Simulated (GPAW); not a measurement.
# STM contrast on 1T-VS2 monolayer, part 2 of 2

Aim: Tersoff-Hamann images of 1T-VS2 monolayer at several biases.

GPAW 26.7.0; GPAW, PAW setups; layer in a repeated cell with vacuum, relaxation of atoms and in-plane cell (the session's first sound run).

So far. Step 2 (Relaxing the atoms): The relaxation lowered the energy of the cell by 0.279 eV (energies extrapolated to zero smearing; the optimiser's log prints free energies). The largest force left on a free atom is 0.0020 eV/Å.

### 3. Plane waves, PBE (continued)

Level of this step: GPAW, PAW setups; slab in vacuum (GPAW).

Tip height over the top atom over a1 and a2. Sample bias 0.5 V, constant current at the mean current 3.0 Å over the top atom.

Values in Å, 15 rows by 15 columns:
```
2.79 2.83 2.90 2.96 3.01 3.05 3.08 3.09 3.08 3.05 3.01 2.96 2.90 2.83 2.79
2.84 2.90 2.96 3.01 3.07 3.11 3.12 3.12 3.11 3.07 3.01 2.96 2.90 2.84 2.82
2.91 2.96 3.01 3.08 3.12 3.14 3.15 3.14 3.12 3.08 3.01 2.96 2.91 2.87 2.87
2.96 3.01 3.07 3.12 3.15 3.17 3.17 3.15 3.12 3.07 3.01 2.96 2.92 2.90 2.92
3.00 3.05 3.11 3.14 3.17 3.18 3.17 3.14 3.11 3.05 3.00 2.96 2.93 2.93 2.96
3.02 3.08 3.12 3.15 3.17 3.17 3.15 3.12 3.08 3.02 2.98 2.95 2.94 2.95 2.98
3.04 3.09 3.12 3.14 3.15 3.14 3.12 3.09 3.04 3.00 2.97 2.95 2.95 2.97 3.00
3.04 3.08 3.11 3.12 3.12 3.11 3.08 3.04 3.01 2.98 2.95 2.94 2.95 2.98 3.01
3.02 3.05 3.07 3.08 3.07 3.05 3.02 3.00 2.98 2.96 2.94 2.94 2.96 2.98 3.00
3.00 3.01 3.01 3.01 3.01 3.00 2.98 2.97 2.95 2.94 2.94 2.94 2.95 2.97 2.98
2.96 2.96 2.96 2.96 2.96 2.96 2.95 2.95 2.94 2.94 2.94 2.94 2.95 2.95 2.96
2.91 2.90 2.90 2.91 2.92 2.93 2.94 2.95 2.95 2.96 2.95 2.95 2.94 2.93 2.92
2.84 2.83 2.84 2.87 2.90 2.93 2.95 2.97 2.98 2.98 2.97 2.95 2.93 2.90 2.87
2.79 2.79 2.82 2.87 2.92 2.96 2.98 3.00 3.01 3.00 2.98 2.96 2.92 2.87 2.82
2.77 2.79 2.84 2.91 2.96 3.00 3.02 3.04 3.04 3.02 3.00 2.96 2.91 2.84 2.79
```
Columns: a1 from 0 to 0.933; rows upwards: a2 from 0 to 0.933.

Local density of states summed over the bias window over a1 and a2. Sample bias 0.5 V, constant height 3.0 Å over the top atom.

Values in units of 1e-5 arbitrary, 15 rows by 15 columns:
```
1.8 1.9 2.1 2.5 2.8 3.2 3.4 3.5 3.4 3.2 2.8 2.5 2.1 1.9 1.8
1.9 2.1 2.5 2.9 3.3 3.6 3.8 3.8 3.6 3.3 2.9 2.5 2.1 1.9 1.9
2.2 2.5 2.9 3.4 3.7 4.0 4.1 4.0 3.7 3.4 2.9 2.5 2.2 2.0 2.0
2.5 2.8 3.3 3.7 4.1 4.4 4.4 4.1 3.7 3.3 2.8 2.5 2.2 2.1 2.2
2.8 3.2 3.6 4.0 4.4 4.5 4.4 4.0 3.6 3.2 2.8 2.5 2.3 2.3 2.5
3.0 3.4 3.8 4.1 4.4 4.4 4.1 3.8 3.4 3.0 2.7 2.4 2.3 2.4 2.7
3.1 3.5 3.8 4.0 4.1 4.0 3.8 3.5 3.1 2.8 2.6 2.4 2.4 2.6 2.8
3.1 3.4 3.6 3.7 3.7 3.6 3.4 3.1 2.8 2.6 2.5 2.4 2.5 2.6 2.8
3.0 3.2 3.3 3.4 3.3 3.2 3.0 2.8 2.6 2.5 2.4 2.4 2.5 2.6 2.8
2.8 2.8 2.9 2.9 2.8 2.8 2.7 2.6 2.5 2.4 2.4 2.4 2.5 2.6 2.7
2.5 2.5 2.5 2.5 2.5 2.5 2.4 2.4 2.4 2.4 2.4 2.4 2.4 2.4 2.5
2.2 2.1 2.1 2.2 2.2 2.3 2.3 2.4 2.5 2.5 2.5 2.4 2.3 2.3 2.2
1.9 1.9 1.9 2.0 2.1 2.3 2.4 2.6 2.6 2.6 2.6 2.4 2.3 2.1 2.0
1.8 1.8 1.9 2.0 2.2 2.5 2.7 2.8 2.8 2.8 2.7 2.5 2.2 2.0 1.9
1.7 1.8 1.9 2.2 2.5 2.8 3.0 3.1 3.1 3.0 2.8 2.5 2.2 1.9 1.8
```
Columns: a1 from 0 to 0.933; rows upwards: a2 from 0 to 0.933.

The potential is flat to 1.6e-5 eV/Å where it is read, so the vacuum is wide enough.

### 4. A changed run

One more run, with changed settings.

run.py

```python
import json
import numpy as np
from ase import Atoms
from gpaw import GPAW, PW

slab = Atoms(
    ['S', 'V', 'S'],
    positions=[
        [1.59560, 0.92122, 9.00000],
        [-0.00000, 0.00000, 10.47235],
        [-0.00000, 1.84243, 11.94468]],
    cell=[[3.19119, -0.0, 0.0], [-1.5956, 2.76365, 0.0], [0.0, 0.0, 20.9447]],
    pbc=[True, True, False],
    magmoms=[0.0, 1.0, 0.0])

slab.calc = GPAW(mode=PW(400), xc='PBE', kpts={'size': (12, 12, 1), 'gamma': True},
                 occupations={'name': 'fermi-dirac', 'width': 0.05}, nbands='80%',
                 convergence={'density': 1e-05}, maxiter=75,
                 poissonsolver={'dipolelayer': 'xy'},
                 symmetry={'tolerance': 1e-3}, txt='slab.txt')
result = {}
energy = slab.get_potential_energy()
fermi = slab.calc.get_fermi_level()
v = slab.calc.get_electrostatic_potential().mean((0, 1)) - fermi
n = slab.calc.get_pseudo_density().mean((0, 1))
L = slab.cell[2, 2]
z = np.arange(len(v)) * L / len(v)
low, high = slab.positions[:, 2].min(), slab.positions[:, 2].max()
below, above = np.interp([low - 6.8, high + 6.8], z, v)
slopes = [np.interp(x, z, np.gradient(v, z)) for x in (low - 6.8, high + 6.8)]
eps = np.array([[slab.calc.get_eigenvalues(k, s) for k in range(len(slab.calc.get_ibz_k_points()))]
                for s in range(slab.calc.get_number_of_spins())]) - fermi
top, bottom = eps[eps < 0].max(), eps[eps > 0].min()
dipole = slab.get_dipole_moment()[2]
print(f'energy {energy:.4f} eV, Fermi level {fermi:.4f} eV, dipole {dipole:.5f} e A')
print(f'potential 6.8 A off the faces, from the Fermi level: lower {below:.4f} eV, upper {above:.4f} eV')
print(f'slope of the potential there: lower {slopes[0]:.5f}, upper {slopes[1]:.5f} eV/A')
print(f'nearest levels on the mesh: {top:.4f} and {bottom:.4f} eV')
print('magnetic moment', round(slab.get_magnetic_moment(), 3))
result.update(energy=energy, fermi=fermi, dipole=dipole, below=below, above=above, slopes=slopes, edges=[top, bottom],
              z=z.tolist(), v=v.tolist(), n=n.tolist(), positions=slab.positions.tolist(),
              forces=slab.get_forces(apply_constraint=False).tolist(), moments=slab.get_magnetic_moments().tolist())
json.dump(result, open('result.json', 'w'))
```

Command:

```console
$ OMP_NUM_THREADS=1 OPENBLAS_NUM_THREADS=1 python run.py
```

Log:

```text
ValueError: Too few bands!  Electrons: 25.0, bands: 80%
```

Elapsed: 1.2 s, on 1 thread of Intel Xeon Platinum 8259CL at 2.50GHz (Skylake/Cascade Lake), shared host; peak memory 0.11 GiB.

The input was rejected at the start.

The program's message: “ValueError: Too few bands! Electrons: 25.0, bands: 80%”

The change that led to it: nbands = "80 % of the filled bands".

### 5. Summary of results

| Property | Result |
| --- | --- |
| work function, both faces | 5.53 eV |
| dipole along the normal | -1.3e-4 e Å |
| corrugation at -0.5 V | 0.393 Å |
| corrugation at 0.5 V | 0.405 Å |

The tip height varies by 0.39 to 0.41 Å over the cell, much the same at every bias tried. Negative sample bias images filled states, positive bias empty ones. The images are of Tersoff-Hamann type: an s-wave tip, no tip-sample forces, heights closer than in a microscope. One magnetic start was tried; another order may lie lower. The layer's cell and atoms come from the relaxation; spin-orbit coupling and temperature are left out.

[Logs are printed without paths, hosts, clocks, repeated set-up lines and the standing remarks that a program may print on its own settings, such as how far it seeks lower states.]

[Hosts, paths, dates, database ids (printed as entryN), source tags and the programs' standing remarks are cut or masked in the printed files.]
